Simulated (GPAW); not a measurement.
## Ballistic transport through stilbene-4,4'-dithiol between two Pt chains, cheap and dear

Wanted: the zero-bias transmission of stilbene-4,4'-dithiol between two Pt chains on a ladder of levels, with run times.

Calculated with GPAW 26.7.0; GPAW LCAO, PAW setups; Landauer transmission from Green's functions with principal layers (ASE), zero bias.

## Step 1: Starting point

The cell holds 40 atoms: 14 Pt, 2 S, 10 H and 14 C. Its edges and angles: a = 12.591 Å, b = 10.074 Å, c = 47.807 Å, α = 90.0°, β = 90.0°, γ = 90.0°. Regions: left lead, 7 atoms (7 Pt); channel, 26 atoms (2 S, 10 H and 14 C); right lead, 7 atoms (7 Pt). Vacuum lies along a and b. The structure is stacked along c, and the current runs across the ab planes.

## Step 2: GPAW, dzp

Localised orbitals split the wire into layers that couple to their neighbours alone, which is what the Green's function method needs; double zeta with polarisation is the usual level for numbers.

Contents of run.py:

```python
import json
import numpy as np
from ase import Atoms
from ase.transport.calculators import TransportCalculator
from gpaw import GPAW, FermiDirac
from gpaw.lcao.tools import get_lcao_hamiltonian
from scipy.linalg import eigh

# The junction with lead layers at both ends, along the third cell vector
device = Atoms(
    ['Pt', 'Pt', 'Pt', 'Pt', 'Pt', 'Pt', 'Pt', 'S', 'H', 'C', 'H', 'C', 'C', 'C', 'C', 'H', 'C', 'H', 'C', 'H', 'H', 'C', 'H', 'C', 'H', 'C', 'C', 'C', 'C', 'H', 'C', 'H', 'S', 'Pt', 'Pt', 'Pt', 'Pt', 'Pt', 'Pt', 'Pt'],
    positions=[
        [6.29542, 5.03697, 1.20000],
        [6.29542, 5.03697, 3.60000],
        [6.29542, 5.03697, 6.00000],
        [6.29542, 5.03697, 8.40000],
        [6.29542, 5.03697, 10.80000],
        [6.29542, 5.03697, 13.20000],
        [6.29542, 5.03697, 15.60000],
        [5.38231, 4.04140, 17.52291],
        [7.71499, 4.32317, 19.26202],
        [5.55829, 4.14835, 19.28940],
        [3.43667, 3.98440, 19.66766],
        [6.81876, 4.27894, 19.87557],
        [4.42695, 4.08936, 20.10484],
        [6.94560, 4.35523, 21.26718],
        [4.55431, 4.16684, 21.49585],
        [7.93742, 4.47687, 21.69599],
        [5.81553, 4.28777, 22.09153],
        [3.65687, 4.12048, 22.10891],
        [5.90291, 4.39479, 23.55453],
        [7.66524, 3.25000, 23.81515],
        [5.11106, 4.97064, 24.02756],
        [6.87375, 3.82646, 24.28816],
        [9.12076, 4.08747, 25.73490],
        [6.96108, 3.93348, 25.75117],
        [4.83980, 3.73813, 26.14654],
        [8.22258, 4.04858, 26.34740],
        [5.83088, 3.86585, 26.57533],
        [8.34978, 4.12507, 27.73849],
        [5.95749, 3.94173, 27.96700],
        [9.34084, 4.21917, 28.17635],
        [7.21717, 4.08007, 28.55305],
        [5.06271, 3.88022, 28.58120],
        [7.39437, 4.16797, 30.32048],
        [6.29542, 5.03697, 32.20719],
        [6.29542, 5.03697, 34.60719],
        [6.29542, 5.03697, 37.00719],
        [6.29542, 5.03697, 39.40719],
        [6.29542, 5.03697, 41.80719],
        [6.29542, 5.03697, 44.20719],
        [6.29542, 5.03697, 46.60719]],
    cell=[[12.59084, 0.0, 0.0], [0.0, 10.07393, 0.0], [0.0, 0.0, 47.80719]],
    pbc=True)

# One principal layer of the lead: the first 5 atoms of the device
lead = Atoms(
    ['Pt', 'Pt', 'Pt', 'Pt', 'Pt'],
    positions=[
        [6.29542, 5.03697, 1.20000],
        [6.29542, 5.03697, 3.60000],
        [6.29542, 5.03697, 6.00000],
        [6.29542, 5.03697, 8.40000],
        [6.29542, 5.03697, 10.80000]],
    cell=[[12.59084, 0.0, 0.0], [0.0, 10.07393, 0.0], [0.0, 0.0, 12.0]],
    pbc=True)

settings = dict(mode='lcao', basis='dzp', xc='PBE', h=0.2,
                occupations=FermiDirac(0.1), maxiter=250,
                mixer=dict(beta=0.1, nmaxold=8, weight=100.0),
                convergence=dict(density=0.0001))
energies = np.arange(-3, 3 + 1e-9, 0.075)
eta = 0.0001
n1, n2 = 1, 1
# k and -k transmit alike, so half of the mesh across the current serves
mesh = [(i, j) for i in range(n1) for j in range(n2) if (i, j) <= (-i % n1, -j % n2)]
weights = np.array([1 if (i, j) == (-i % n1, -j % n2) else 2 for i, j in mesh]) / (n1 * n2)


def ground_state(atoms, size, txt):
    atoms.calc = GPAW(kpts={'size': size, 'gamma': True}, symmetry={'tolerance': 1e-3}, txt=txt, **settings)
    atoms.get_potential_energy()
    return atoms.calc.get_fermi_level()


def blocks(atoms, fermi, points, nz, cells):
    """H - E_F S and S between cell 0 and the cells above it, at each point across the current."""
    kz = np.arange(nz) / nz
    calc = atoms.calc.fixed_density(kpts=[(*k, z) for k in points for z in kz], symmetry='off', txt=None)
    H, S = get_lcao_hamiltonian(calc)
    H = (H - fermi * S).reshape(len(H), len(points), nz, *S.shape[1:])
    S = S.reshape(H.shape[1:])
    phases = [np.exp(-2j * np.pi * kz * R) / nz for R in cells]
    return [(np.einsum('skzij,z->ksij', H, p), np.einsum('kzij,z->kij', S, p)) for p in phases]


def pair(a, b):
    return np.block([[a, b], [b.T.conj(), a]])


def count_channels(h, s, cells, nk=240):
    """Half the number of times that the lead's bands cross each energy, unfolded to its shortest repeat."""
    b = len(h) // cells
    bands = []
    for k in (np.arange(nk + 1) + 0.5) / nk:
        hk, sk = h[:b, :b].copy(), s[:b, :b].copy()
        for R in range(1, cells):
            phase, block = np.exp(2j * np.pi * k * R), slice(R * b, (R + 1) * b)
            hk += h[:b, block] * phase + (h[:b, block] * phase).T.conj()
            sk += s[:b, block] * phase + (s[:b, block] * phase).T.conj()
        w, u = eigh(sk)
        x = u[:, w > 1e-5] / w[w > 1e-5]**0.5  # drop near-dependent combinations
        bands.append(np.r_[eigh(x.T.conj() @ hk @ x, eigvals_only=True), [1e9] * (w <= 1e-5).sum()])
    below = np.array(bands)[:, :, None] < energies
    return (below[1:] != below[:-1]).sum((0, 1)) / 2


fermi_lead = ground_state(lead, (1, 1, 10), 'lead.txt')
fermi_device = ground_state(device, (1, 1, 2), 'device.txt')
T, channels, eigen, tail, misfit, shifts = [], [], [], 0.0, 0.0, []
for first in range(0, len(mesh), 69):
    points = [(i / n1, j / n2) for i, j in mesh[first:first + 69]]
    (H0k, S0k), (H1k, S1k), (H2k, _) = blocks(lead, fermi_lead, points, 5, range(3))
    [(Hk, Sk)] = blocks(device, fermi_device, points, 2, [0])
    tail = max(tail, abs(H2k).max())
    for H0, S0, H1, S1, H, S in zip(H0k, S0k, H1k, S1k, Hk, Sk):
        n = len(S0)
        # Shift the lead onto the potential of the device's first layer
        shift = ((H[:, 0, 0] - H0[:, 0, 0]) / S0[0, 0]).real.mean()
        shifts.append(shift)
        misfit = max(misfit, abs(H[:, :n, :n] - H0 - shift * S0).max())
        Tk, Ck, Ek = [], [], []
        for s in range(len(H)):
            t = s % len(H0)  # a lead without moments serves both spins
            h1, s1 = pair(H0[t] + shift * S0, H1[t] + shift * S1), pair(S0, S1)
            leads = dict(h1=h1, s1=s1, energies=energies, eta=eta, eta1=eta, eta2=eta)
            calc = TransportCalculator(h=H[s], s=S, eigenchannels=3, **leads)
            Tk.append(calc.get_transmission())
            Ek.append(np.sort(calc.eigenchannels_ne, axis=0)[::-1])
            Ck.append(count_channels(h1, s1, 10))
        T.append(Tk)
        channels.append(Ck)
        eigen.append(Ek)
T, channels = np.array(T), np.array(channels)
mean, open_channels = np.einsum('kse,k->se', T, weights), np.einsum('kse,k->se', channels, weights)

print(f'basis functions: device {len(S)}, principal layer {n}')
print(f'Fermi level: lead {fermi_lead:.4f} eV, device {fermi_device:.4f} eV; lead shifted by {np.mean(shifts):.4f} eV')
print(f'largest coupling past the next layer {tail:.2e} eV, largest misfit of the first layer {misfit:.3f} eV')
print('  E-E_F (eV)   ' + 'T (one spin)  channels')
for e, t, c in zip(energies, mean.T, open_channels.T):
    print(f'{e:10.3f}  ', *[f'{x:11.4e}' for x in t], *[f'{x:9.4f}' for x in c])

kT = 8.617333e-5 * 500
fine = np.linspace(energies[0], energies[-1], 4001)
both = np.exp(np.interp(fine, energies, np.log(np.maximum(mean.sum(0) * 2 / len(mean), 1e-30))))
fermi = lambda mu: 1 / (1 + np.exp(np.clip((fine - mu) / kT, -200, 200)))
slope = fermi(0) * (1 - fermi(0)) / kT
G = np.trapezoid(both * slope, fine) / 2
seebeck = -np.trapezoid(both * slope * fine, fine) / (2 * G * 500) * 1e6
print(f'conductance at 500 K: {G:.5g} G0 a cell; thermopower {seebeck:.4g} uV/K')
bias = [0.1, 0.2, 0.5, 1.0, 1.5, 2.0]
current = [38.74 * np.trapezoid(both * (fermi(V / 2) - fermi(-V / 2)), fine) for V in bias]
for V, I in zip(bias, current):
    print(f'current from the zero-bias T(E) at {V} V: {I:.5g} uA')
zero = abs(energies).argmin()
json.dump(dict(energies=energies.tolist(), T=mean.tolist(), channels=open_channels.tolist(), G=G, seebeck=seebeck,
               bias=bias, current=current, tail=tail, misfit=misfit, shift=np.mean(shifts), n_device=len(S), n_lead=n,
               fermi=[fermi_lead, fermi_device], energy=device.get_potential_energy(),
               moments=device.get_magnetic_moments().tolist(), mesh=mesh, weights=weights.tolist(),
               T_k=T[:, :, zero].tolist(), eigen=np.array(eigen[0]).tolist()), open('result.json', 'w'))
```

Command:

```console
OMP_NUM_THREADS=1 OPENBLAS_NUM_THREADS=1 python run.py
```

Output:

```text
basis functions: device 636, principal layer 135
Fermi level: lead -5.0224 eV, device -4.6184 eV; lead shifted by 0.0034 eV
largest coupling past the next layer 8.09e-06 eV, largest misfit of the first layer 0.205 eV
  E-E_F (eV)   T (one spin)  [channel counts left out]
    -3.000    4.5704e-01
    -2.925    8.2841e-01
    -2.850    9.7706e-01
    -2.775    7.1525e-01
    -2.700    5.0519e-01
    -2.625    4.0393e-01
    -2.550    3.6633e-01
    -2.475    3.6810e-01
    -2.400    4.0057e-01
    -2.325    4.6250e-01
    -2.250    5.5550e-01
    -2.175    6.7732e-01
    -2.100    8.1329e-01
    -2.025    9.3006e-01
    -1.950    9.9124e-01
    -1.875    9.9021e-01
[...]
2.475    1.4455e-01
     2.550    9.3049e-01
     2.625    1.2860e-01
     2.700    4.3835e-02
     2.775    2.3798e-02
     2.850    1.6243e-02
     2.925    1.2784e-02
     3.000    1.1156e-02
conductance at 500 K: 0.40594 G0 a cell; thermopower 42.24 uV/K
current from the zero-bias T(E) at 0.1 V: 3.143 uA
current from the zero-bias T(E) at 0.2 V: 6.2643 uA
current from the zero-bias T(E) at 0.5 V: 14.49 uA
current from the zero-bias T(E) at 1.0 V: 20.397 uA
current from the zero-bias T(E) at 1.5 V: 26.258 uA
current from the zero-bias T(E) at 2.0 V: 35.124 uA
```

The job ended after 7.8 min (1 thread of Arm Neoverse V1, shared host; peak memory 2.5 GiB).

This step gave:

```
conductance                                    : 0.4059 G₀
largest coupling past the next principal layer : 8.09e-6 eV
largest misfit of the first principal layer    : 0.2053 eV
shift that aligns the lead                     : 0.003428 eV
basis functions of the junction                : 636
basis functions of a principal layer           : 135
transmission at the Fermi level (one spin)     : 0.4084
```

One spin. Transmission, zone mean against energy, zero at the Fermi level:

energy (eV), transmission, zone mean and a bar:
```
    -3.00      0.457 ##############
    -2.85      0.977 ##############################
    -2.70      0.505 ###############
    -2.55      0.366 ###########
    -2.33      0.463 ##############
    -2.17      0.677 ####################
    -2.02      0.930 ############################
    -1.95      0.991 ##############################
    -1.88      0.990 ##############################
    -1.73      0.910 ############################
    -1.57      0.893 ###########################
    -1.35      0.930 ############################
    -1.20      0.815 #########################
    -1.05      0.720 ######################
    -0.90      0.443 #############
    -0.75      0.340 ##########
    -0.60      0.302 #########
    -0.38      0.138 ####
    -0.23      0.641 ###################
    -0.15      0.645 ####################
    -0.07      0.537 ################
     0.00      0.408 ############
     0.07      0.287 #########
     0.23      0.119 ####
     0.38      0.044 #
     0.60      0.011 
     0.75      0.001 
     0.90      0.000 
     1.05      0.000 
     1.20      0.000 
     1.35      0.000 
     1.57      0.001 
     1.73      0.001 
     1.88      0.001 
     2.02      0.002 
     2.17      0.004 
     2.33      0.014 
     2.55      0.930 ############################
     2.70      0.044 #
     2.85      0.016 
     3.00      0.011
```

Not self-consistent under bias; the bias window is split evenly. Current through one cell, from the zero-bias transmission against bias:

| bias (V) | current through one cell, from the zero-bias transmission (μA) |
| --- | --- |
| 0.100 | 3.14 |
| 0.200 | 6.26 |
| 0.500 | 14.5 |
| 1.000 | 20.4 |
| 1.500 | 26.3 |
| 2.000 | 35.1 |

Transmission of the three most open eigenchannels against energy, zero at the Fermi level:

```
energy (eV)  channel 1  channel 2  channel 3
      -3.00      0.457     4.5e-5     4.7e-7
      -2.85      0.977     1.5e-5     1.6e-6
      -2.70      0.505     6.2e-6     5.1e-6
      -2.55      0.366     1.2e-5     3.2e-6
      -2.33      0.462     2.7e-5     1.9e-6
      -2.17      0.677     3.4e-5     1.6e-6
      -2.02      0.930     3.4e-5     1.3e-6
      -1.88      0.990     3.1e-5     2.3e-7
      -1.73      0.910     2.7e-5     1.0e-6
      -1.57      0.893     1.6e-5     9.2e-7
      -1.35      0.930     1.3e-5     1.8e-6
      -1.20      0.815     1.3e-5     2.7e-6
      -1.05      0.720     1.1e-5     2.7e-6
      -0.90      0.443     1.8e-5     2.9e-6
      -0.75      0.340     1.8e-5     2.3e-6
      -0.60      0.302     1.4e-5     1.9e-6
      -0.38      0.138     9.6e-6     1.3e-6
      -0.23      0.641     6.2e-6     1.2e-6
      -0.07      0.537     3.6e-6     1.2e-6
       0.00      0.408     2.5e-6     1.2e-6
       0.07      0.287     1.6e-6     1.2e-6
       0.23      0.119     1.1e-6     3.2e-7
       0.38     0.0442     9.1e-7    8.6e-11
       0.60     0.0110     6.6e-7    3.2e-11
       0.75     6.1e-4          0          0
       0.90     4.9e-4          0          0
       1.05     4.4e-4          0          0
       1.20     4.4e-4          0          0
       1.35     4.7e-4          0          0
       1.57     6.2e-4          0          0
       1.73     8.2e-4          0          0
       1.88    0.00122          0          0
       2.02    0.00209          0          0
       2.17    0.00443          0          0
       2.33     0.0140          0          0
       2.55      0.930          0          0
       2.70     0.0438          0          0
       2.85     0.0162          0          0
       3.00     0.0112          0          0
```

Couplings past the next layer reach 8.1e-6 eV, small enough to drop; the matrix elements of the cell's first layer differ from the bulk lead's by up to 0.21 eV. That layer keeps its own values in the calculation, and only beyond it is the lead taken as perfect. The Fermi levels of lead and junction count from different zeros of potential, one for each periodic cell; with both set to zero, the small remaining shift is what aligns them. Without spin-orbit coupling, which is large for these atoms, channel counts and T are those of the scalar-relativistic bands. By hand: G = 0.4059 × 77.48 μS = 31.5 μS, a resistance of 31.8 kΩ; at 0.1 V a linear junction would pass 3.15 μA, and the integral over the bias window gives 3.14 μA.

## Step 3: GPAW, szp: basis = "szp(dzp)"

One radial function a shell plus polarisation makes the matrices smaller; the question is what that costs.

run.py: that of step 2 with these lines changed.

```diff
@@ -67,3 +67,3 @@
 
-settings = dict(mode='lcao', basis='dzp', xc='PBE', h=0.2,
+settings = dict(mode='lcao', basis='szp(dzp)', xc='PBE', h=0.2,
                 occupations=FermiDirac(0.1), maxiter=250,
```

Output:

```text
basis functions: device 394, principal layer 75
Fermi level: lead -5.1502 eV, device -5.0547 eV; lead shifted by 0.0016 eV
largest coupling past the next layer 8.13e-06 eV, largest misfit of the first layer 0.207 eV
  E-E_F (eV)   T (one spin)  channels
    -3.000    8.1130e-01    3.0000
    -2.925    4.0060e-01    3.0000
    -2.850    2.4494e-01    3.0000
    -2.775    1.8820e-01    3.0000
    -2.700    1.7086e-01    3.0000
    -2.625    1.7602e-01    3.0000
    -2.550    2.0044e-01    3.0000
    -2.475    2.4735e-01    3.0000
    -2.400    3.2499e-01    3.0000
    -2.325    4.4527e-01    3.0000
    -2.250    6.2211e-01    3.0000
    -2.175    8.0730e-01    3.0000
    -2.100    9.6403e-01    3.0000
    -2.025    9.9021e-01    3.0000
    -1.950    9.0680e-01    3.0000
    -1.875    7.9548e-01    3.0000
[...]
2.475    1.6123e-02    1.0000
     2.550    1.3190e-02    1.0000
     2.625    1.1873e-02    1.0000
     2.700    1.1562e-02    1.0000
     2.775    1.1970e-02    1.0000
     2.850    1.0668e-02    1.0000
     2.925    2.1492e-02    1.0000
     3.000    2.9530e-02    1.0000
conductance at 500 K: 0.25073 G0 a cell; thermopower 46.3 uV/K
current from the zero-bias T(E) at 0.1 V: 1.947 uA
current from the zero-bias T(E) at 0.2 V: 3.9143 uA
current from the zero-bias T(E) at 0.5 V: 9.4287 uA
current from the zero-bias T(E) at 1.0 V: 13.144 uA
current from the zero-bias T(E) at 1.5 V: 15.78 uA
current from the zero-bias T(E) at 2.0 V: 19.054 uA
```

It took 5.9 min on 1 thread; peak memory 2.4 GiB.

Numbers from this step:

* conductance: 0.2507 G₀
* largest coupling past the next principal layer: 8.13e-6 eV
* largest misfit of the first principal layer: 0.2072 eV
* shift that aligns the lead: 0.001598 eV
* basis functions of the junction: 394
* basis functions of a principal layer: 75
* transmission at the Fermi level (one spin): 0.2458
* open channels of the lead at the Fermi level (one spin): 4

One spin. Table of transmission, zone mean by energy, zero at the Fermi level:

energy (eV), transmission, zone mean and a bar:
```
    -3.00      0.811 #########################
    -2.77      0.188 ######
    -2.55      0.200 ######
    -2.40      0.325 ##########
    -2.17      0.807 ########################
    -2.02      0.990 ##############################
    -1.95      0.907 ###########################
    -1.73      0.653 ####################
    -1.57      0.626 ###################
    -1.35      0.597 ##################
    -1.12      0.320 ##########
    -0.90      0.155 #####
    -0.75      0.143 ####
    -0.53      0.105 ###
    -0.30      0.161 #####
    -0.23      0.485 ###############
    -0.07      0.333 ##########
     0.00      0.246 #######
     0.07      0.174 #####
     0.30      0.047 #
     0.53      0.013 
     0.75      0.001 
     0.90      0.001 
     1.12      0.001 
     1.35      0.001 
     1.57      0.002 
     1.73      0.003 
     1.95      0.019 #
     2.17      0.520 ################
     2.40      0.022 #
     2.55      0.013 
     2.77      0.012 
     3.00      0.030 #
```

Crossings of the lead's bands, unfolded to its shortest repeat. Open channels, zone mean against energy, zero at the Fermi level:

energy (eV), open channels, zone mean and a bar from the least value:
```
    -3.00       3.00 ############
    -2.77       3.00 ############
    -2.55       3.00 ############
    -2.40       3.00 ############
    -2.17       3.00 ############
    -1.95       3.00 ############
    -1.73       3.00 ############
    -1.57       3.00 ############
    -1.35       4.00 ##################
    -1.12       6.00 ##############################
    -0.90       6.00 ##############################
    -0.75       6.00 ##############################
    -0.53       6.00 ##############################
    -0.30       6.00 ##############################
    -0.07       4.00 ##################
     0.00       4.00 ##################
     0.07       4.00 ##################
     0.30       3.00 ############
     0.53       3.00 ############
     0.75       1.00 
     0.90       1.00 
     1.12       1.00 
     1.35       1.00 
     1.57       1.00 
     1.73       1.00 
     1.95       1.00 
     2.17       1.00 
     2.40       1.00 
     2.55       1.00 
     2.77       1.00 
     3.00       1.00
```

Not self-consistent under bias; the bias window is split evenly. Current through one cell, from the zero-bias transmission against bias:

```csv
bias (V),"current through one cell, from the zero-bias transmission (μA)"
0.100,1.95
0.200,3.91
0.500,9.43
1.000,13.1
1.500,15.8
2.000,19.1
```

The transmission of the three most open eigenchannels by energy, zero at the Fermi level:

```csv
energy (eV),channel 1,channel 2,channel 3
-3.00,0.811,1.2e-6,2.5e-7
-2.77,0.188,2.9e-6,1.8e-7
-2.55,0.200,5.9e-6,1.6e-7
-2.40,0.325,8.2e-6,1.6e-7
-2.17,0.807,1.5e-5,7.8e-10
-1.95,0.907,1.2e-5,1.9e-7
-1.73,0.653,9.4e-6,2.2e-7
-1.57,0.626,7.1e-6,2.3e-7
-1.35,0.597,4.7e-6,3.8e-7
-1.12,0.320,5.1e-6,6.2e-7
-0.90,0.155,7.2e-6,7.3e-7
-0.75,0.143,7.4e-6,5.5e-7
-0.53,0.105,5.8e-6,5.7e-7
-0.30,0.161,4.1e-6,3.1e-7
-0.07,0.333,2.2e-6,4.4e-7
0.00,0.246,1.6e-6,4.6e-7
0.07,0.174,1.0e-6,4.6e-7
0.30,0.0471,3.8e-7,1.7e-11
0.53,0.0128,3.6e-7,2.1e-11
0.75,5.2e-4,0,0
0.90,5.2e-4,0,0
1.12,6.2e-4,0,0
1.35,9.2e-4,0,0
1.57,0.00178,0,0
1.73,0.00346,0,0
1.95,0.0187,0,0
2.17,0.520,0,0
2.40,0.0224,0,0
2.55,0.0132,0,0
2.77,0.0120,0,0
3.00,0.0295,0,0
```

The conductance, 0.251 G₀, lies 38 % below that of the dzp run.

(Continued in part 2 of 2.)

[Logs are printed without paths, hosts, clocks, repeated set-up lines and the standing remarks that a program may print on its own settings, such as how far it seeks lower states.]

[Hosts, paths, dates, database ids (printed as entryN), source tags and the programs' standing remarks are cut or masked in the printed files.]
